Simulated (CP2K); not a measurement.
# NEXAFS of malonaldehyde enol from linear-response TDDFT

Where do the core excitations of malonaldehyde enol lie (C K edge), and which settings decide that?

Method: linear-response TDDFT with core-valence separation, all-electron GAPW, in CP2K 2026.2.

Report form: the programs' logs are mostly left out.

## Step 1: The starting structure

Bond lengths: O1–C2 1.226 Å, C2–C3 1.474 Å, C3–C4 1.335 Å, C4–O5 1.366 Å, C2–H6 1.102 Å, C3–H7 1.083 Å, C4–H8 1.083 Å, O5–H9 0.975 Å. Angles: O1–C2–C3 120.9°, O1–C2–H6 122.3°, C3–C2–H6 116.8°, C2–C3–C4 121.8°, C2–C3–H7 116.2°, C4–C3–H7 122.1°, C3–C4–O5 123.9°, C3–C4–H8 122.5°, O5–C4–H8 113.6°, C4–O5–H9 108.5°.

## Step 2: Relaxing the start structure

The start structure is a rough guess, built from the bonding pattern.

run.inp reads:

```
&GLOBAL
  PROJECT mol
  RUN_TYPE GEO_OPT
  PRINT_LEVEL LOW
  PREFERRED_DIAG_LIBRARY SCALAPACK
&END GLOBAL
&MOTION
  &GEO_OPT
    OPTIMIZER BFGS
    MAX_ITER 60
    MAX_FORCE 6.0E-4
    MAX_DR 6.0E-3
    RMS_DR 3.0E-3
  &END GEO_OPT
&END MOTION
&FORCE_EVAL
  &DFT
    BASIS_SET_FILE_NAME BASIS_MOLOPT_UZH
    POTENTIAL_FILE_NAME POTENTIAL_UZH
    CHARGE 0
    &MGRID
      CUTOFF 320
      REL_CUTOFF 40
    &END MGRID
    &SCF
      EPS_SCF 1.0E-6
      MAX_SCF 60
    &END SCF
    &XC
      &XC_FUNCTIONAL PBE
      &END XC_FUNCTIONAL
    &END XC
  &END DFT
  &SUBSYS
    &CELL
      ABC 12 12 12
      PERIODIC XYZ
    &END CELL
    &TOPOLOGY
      &CENTER_COORDINATES
      &END CENTER_COORDINATES
    &END TOPOLOGY
    &COORD
      O     2.502800   -0.662800   -0.474900
      C     1.471400   -0.254800    0.047400
      C     0.184700   -0.311200   -0.670100
      C    -0.947700    0.128300   -0.117200
      O    -1.025800    0.661400    1.138400
      H     1.454900    0.168500    1.065000
      H     0.212600   -0.728900   -1.668800
      H    -1.899600    0.092600   -0.633400
      H    -1.953300    0.906900    1.313800
    &END COORD
    &KIND O
      BASIS_SET TZV2P-MOLOPT-PBE-GTH-q6
      POTENTIAL GTH-PBE-q6
    &END KIND
    &KIND C
      BASIS_SET TZV2P-MOLOPT-PBE-GTH-q4
      POTENTIAL GTH-PBE-q4
    &END KIND
    &KIND H
      BASIS_SET TZV2P-MOLOPT-PBE-GTH-q1
      POTENTIAL GTH-PBE-q1
    &END KIND
  &END SUBSYS
&END FORCE_EVAL
```

Command:

```console
> OMP_NUM_THREADS=2 cp2k.psmp -i run.inp -o run.out
```

Elapsed: 1.8 min, on 2 threads of Arm Neoverse V1, shared host; peak memory 0.99 GiB.

The optimisation converged. Bond lengths (Å): O1–C2 1.233, C2–C3 1.456, C3–C4 1.352, C4–O5 1.363, O–H 0.972, C–H 1.089 to 1.113.

## Step 3: C K edge, PBEh(45%), aug-cc-pVDZ

One atom of each bonding pattern is excited: C2 (bonded to C, O and H), C3 (bonded to 2 C and H) and C4 (bonded to C, O and H).

run.inp reads:

```
&GLOBAL
  PROJECT mol
  RUN_TYPE ENERGY
  PRINT_LEVEL LOW
  PREFERRED_DIAG_LIBRARY SCALAPACK
&END GLOBAL
&FORCE_EVAL
  &DFT
    BASIS_SET_FILE_NAME EMSL_BASIS_SETS
    POTENTIAL_FILE_NAME POTENTIAL
    AUTO_BASIS RI_XAS MEDIUM
    CHARGE 0
    &MGRID
      CUTOFF 300
      REL_CUTOFF 50
      NGRIDS 5
    &END MGRID
    &QS
      METHOD GAPW
    &END QS
    &POISSON
      PERIODIC NONE
      PSOLVER WAVELET
    &END POISSON
    &SCF
      SCF_GUESS ATOMIC
      EPS_SCF 1.0E-07
      MAX_SCF 60
    &END SCF
    &XC
      &XC_FUNCTIONAL
        &HYB_GGA_XC_PBEH
          _BETA 0.45
        &END HYB_GGA_XC_PBEH
      &END XC_FUNCTIONAL
      &HF
        FRACTION 0.45
        &MEMORY
          MAX_MEMORY 3600
        &END MEMORY
      &END HF
    &END XC
    &XAS_TDP
      &DONOR_STATES
        DEFINE_EXCITED BY_INDEX
        ATOM_LIST 2 3 4
        STATE_TYPES 1s 1s 1s
        N_SEARCH 5
        LOCALIZE
      &END DONOR_STATES
      TAMM_DANCOFF T
      N_EXCITED 30
      GRID C 150 200
      &KERNEL
        RI_REGION 3
        &XC_FUNCTIONAL
          &HYB_GGA_XC_PBEH
            _BETA 0.45
          &END HYB_GGA_XC_PBEH
        &END XC_FUNCTIONAL
        &EXACT_EXCHANGE
          FRACTION 0.45
        &END EXACT_EXCHANGE
      &END KERNEL
    &END XAS_TDP
    &LOCALIZE
    &END LOCALIZE
  &END DFT
  &SUBSYS
    &CELL
      ABC 13 13 13
      PERIODIC NONE
    &END CELL
    &TOPOLOGY
      &CENTER_COORDINATES
      &END CENTER_COORDINATES
    &END TOPOLOGY
    &COORD
      O     2.532887   -0.661593   -0.471126
      C     1.479396   -0.263656    0.031174
      C     0.194867   -0.308037   -0.653930
      C    -0.964111    0.133057   -0.115080
      O    -1.029440    0.675285    1.133709
      H     1.474461    0.157895    1.061598
      H     0.169950   -0.724001   -1.659637
      H    -1.908594    0.077109   -0.661871
      H    -1.949417    0.913943    1.335163
    &END COORD
    &KIND O
      BASIS_SET aug-cc-pVDZ
      POTENTIAL ALL
    &END KIND
    &KIND C
      BASIS_SET aug-cc-pVDZ
      POTENTIAL ALL
    &END KIND
    &KIND H
      BASIS_SET aug-cc-pVDZ
      POTENTIAL ALL
    &END KIND
  &END SUBSYS
&END FORCE_EVAL
```

Run time: 58 s. Hardware: 2 threads; peak memory 1.5 GiB; 1.7 min of CPU time.

151 basis functions. The leading line of an atom is its first one with 35 % of the strongest within 2.5 eV of its lowest line over the strength cut. The first lines with a strength over 0.0015, states within 0.01 eV together:

```csv
atom,energy (eV),states,"strength, one atom"
"C2 (bonded to C, O and H)",281.50,1,0.0602
,286.38,1,0.0038
,286.63,1,0.0117
,286.82,1,0.0099
,288.02,1,0.0036
,288.04,1,0.0030
,288.48,1,0.0033
C3 (bonded to 2 C and H),280.91,1,0.0251
,283.83,1,0.0283
,283.93,1,0.0048
,284.66,1,0.0073
,285.76,1,0.0046
,286.37,1,0.0058
,287.10,1,0.0019
"C4 (bonded to C, O and H)",282.23,1,0.0608
,285.55,1,0.0189
,286.94,1,0.0073
,287.80,1,0.0016
,288.04,1,0.0078
,288.31,1,0.0124
,288.56,1,0.0052
```

On this uncorrected scale the thresholds (GW2X ionisation energy less its shift, from the run below) lie at C2 288.3, C3 286.2 and C4 288.7 eV; lines above them are discretised continuum.

Broadened with Gaussians of full width 0.5 eV, alike atoms added (oscillator strength per eV; rows of zeros left out):

```csv
E (eV),sum,C2,C3,C4
280.50,0.008,0.000,0.008,0.000
280.75,0.036,0.000,0.036,0.000
281.00,0.050,0.007,0.043,0.000
281.25,0.068,0.055,0.013,0.000
281.50,0.114,0.113,0.001,0.000
281.75,0.067,0.058,0.000,0.009
282.00,0.070,0.008,0.000,0.063
282.25,0.113,0.000,0.000,0.113
282.50,0.052,0.000,0.000,0.052
282.75,0.006,0.000,0.000,0.006
283.25,0.001,0.000,0.001,0.000
283.50,0.017,0.000,0.017,0.000
283.75,0.055,0.000,0.055,0.000
284.00,0.048,0.000,0.048,0.000
284.25,0.013,0.000,0.013,0.000
284.50,0.011,0.000,0.011,0.000
284.75,0.013,0.000,0.013,0.000
285.00,0.006,0.000,0.005,0.001
285.25,0.016,0.000,0.003,0.013
285.50,0.040,0.000,0.006,0.034
285.75,0.033,0.000,0.010,0.023
286.00,0.013,0.002,0.008,0.004
286.25,0.022,0.011,0.011,0.000
286.50,0.042,0.030,0.011,0.002
286.75,0.052,0.038,0.005,0.009
287.00,0.042,0.018,0.010,0.013
287.25,0.032,0.003,0.024,0.005
287.50,0.023,0.001,0.020,0.002
287.75,0.023,0.005,0.007,0.011
288.00,0.044,0.013,0.005,0.027
288.25,0.052,0.011,0.005,0.036
288.50,0.045,0.011,0.007,0.027
288.75,0.039,0.013,0.012,0.014
289.00,0.037,0.014,0.013,0.011
289.25,0.042,0.017,0.012,0.013
289.50,0.036,0.013,0.008,0.014
289.75,0.027,0.013,0.003,0.011
290.00,0.030,0.013,0.002,0.015
290.25,0.022,0.005,0.005,0.012
290.50,0.021,0.007,0.010,0.004
290.75,0.041,0.024,0.007,0.010
291.00,0.069,0.043,0.007,0.019
291.25,0.053,0.026,0.012,0.015
291.50,0.028,0.007,0.013,0.008
291.75,0.021,0.008,0.011,0.003
292.00,0.037,0.012,0.024,0.001
```

## Step 4: GW2X correction, C K edge

Changed: GW2X switched on. The orbitals of the earlier run with this functional and basis are copied in, so most of the SCF is skipped.

Edit run.inp of step 3 so:

```diff
@@ -25,3 +25,3 @@
     &SCF
-      SCF_GUESS ATOMIC
+      SCF_GUESS RESTART
       EPS_SCF 1.0E-07
@@ -64,2 +64,4 @@
       &END KERNEL
+      &GW2X
+      &END GW2X
     &END XAS_TDP
```

Elapsed: 23 s, on 2 threads; peak memory 1.5 GiB; 42 s of CPU time.

The closing ENERGY line (-265.647 Ha) differs from the SCF total energy (-266.885 Ha); it is printed after the GW2X step and isn't used here.

Against PBEh(45%) in aug-cc-pVDZ, the leading lines move by +6.76 eV (C2, to 288.26), +5.98 eV (C3, to 286.89) and +6.14 eV (C4, to 288.37).

```csv
atom,GW2X shift (eV),core ionisation energy (eV),leading line (eV),term value (eV)
C2,6.76,295.01,288.26,6.75
C3,5.99,292.20,286.89,5.31
C4,6.14,294.88,288.37,6.51
```

## Step 5: Another basis, C K edge

Changed: basis from aug-cc-pVDZ to pc-1.

Edit run.inp of step 3 so:

```diff
@@ -89,3 +89,3 @@
     &KIND O
-      BASIS_SET aug-cc-pVDZ
+      BASIS_SET pc-1
       POTENTIAL ALL
@@ -93,3 +93,3 @@
     &KIND C
-      BASIS_SET aug-cc-pVDZ
+      BASIS_SET pc-1
       POTENTIAL ALL
@@ -97,3 +97,3 @@
     &KIND H
-      BASIS_SET aug-cc-pVDZ
+      BASIS_SET pc-1
       POTENTIAL ALL
```

It took 35 s on 2 threads; peak memory 1.2 GiB.

Against PBEh(45%) in aug-cc-pVDZ, the leading lines move by -0.26 eV (C2, to 281.24), -0.34 eV (C3, to 280.57) and -0.29 eV (C4, to 281.94); the strength of C2's goes from 0.0602 to 0.0643. The next line of C2 over the strength cut lies 5.16 eV higher, against 4.88.

```csv
atom,energy (eV),states,"strength, one atom"
"C2 (bonded to C, O and H)",281.24,1,0.0643
,286.40,1,0.0141
,286.94,1,0.0110
,287.32,1,0.0162
C3 (bonded to 2 C and H),280.57,1,0.0279
,283.70,1,0.0299
,284.21,1,0.0113
,285.33,1,0.0122
"C4 (bonded to C, O and H)",281.94,1,0.0656
,285.69,1,0.0280
,287.39,1,0.0144
,288.03,1,0.0038
```

## Step 6: Full TDDFT, C K edge

Changed: the Tamm–Dancoff approximation dropped. The orbitals of the earlier run with this functional and basis are copied in, so most of the SCF is skipped.

Edit run.inp of step 3 so:

```diff
@@ -25,3 +25,3 @@
     &SCF
-      SCF_GUESS ATOMIC
+      SCF_GUESS RESTART
       EPS_SCF 1.0E-07
@@ -50,3 +50,3 @@
       &END DONOR_STATES
-      TAMM_DANCOFF T
+      TAMM_DANCOFF F
       N_EXCITED 30
```

Wall time 22 s (2 threads); peak memory 1.5 GiB.

Against PBEh(45%) in aug-cc-pVDZ, the leading lines stay where they were.

## Step 7: Scalar relativity, C K edge

Changed: relativity from none to ZORA.

Edit run.inp of step 3 so:

```diff
@@ -29,2 +29,7 @@
     &END SCF
+    &RELATIVISTIC
+      METHOD ZORA
+      ZORA_TYPE MP
+      TRANSFORMATION ATOM
+    &END RELATIVISTIC
     &XC
```

The job ended after 58 s (2 threads; peak memory 1.5 GiB).

Against PBEh(45%) in aug-cc-pVDZ, the leading lines move by +0.31 eV (C2, to 281.81), +0.29 eV (C3, to 281.20) and +0.28 eV (C4, to 282.51).

## Step 8: The C K edge level by level

```csv
level,exact exchange (%),C2 (eV),C3 (eV),C4 (eV)
PBEh(45%),45,281.50,280.91,282.23
PBEh(45%) + GW2X,45,288.26,286.89,288.37
```

Leading lines.

## Step 9: Outcome

```json
{"C 1s ionisation energy, PBEh(45%) + GW2X": "C2 295.01, C3 292.20 and C4 294.88 eV", "C K edge, leading lines, PBEh(45%) + GW2X": "C2 288.26 eV, C3 286.89 eV and C4 288.37 eV"}
```

**Reading.** ZORA raises the C K line by 0.31 eV in this basis. At PBEh(45%) + GW2X the leading lines run from C3 (bonded to 2 C and H) to C4 (bonded to C, O and H) over 1.48 eV. Not shown: BHandHLYP + GW2X at the C K edge and BHandHLYP at the C K edge, which gave a spurious low root or one that runs against the share of exact exchange. Lines are vertical, at one geometry, with no vibrational structure. GW2X ionisation energies and lines can be off by 1 to 2 eV either way, and a good line position may hide errors that cancel. These values hold no scalar relativity, about 0.1 eV for C 1s. Rydberg lines, and the discretised continuum above threshold, depend on the basis and the box.

[Logs are printed without paths, hosts, clocks, repeated set-up lines and the standing remarks that a program may print on its own settings, such as how far it seeks lower states.]

[Hosts, paths, dates, database ids (printed as entryN), source tags and the programs' standing remarks are cut or masked in the printed files.]
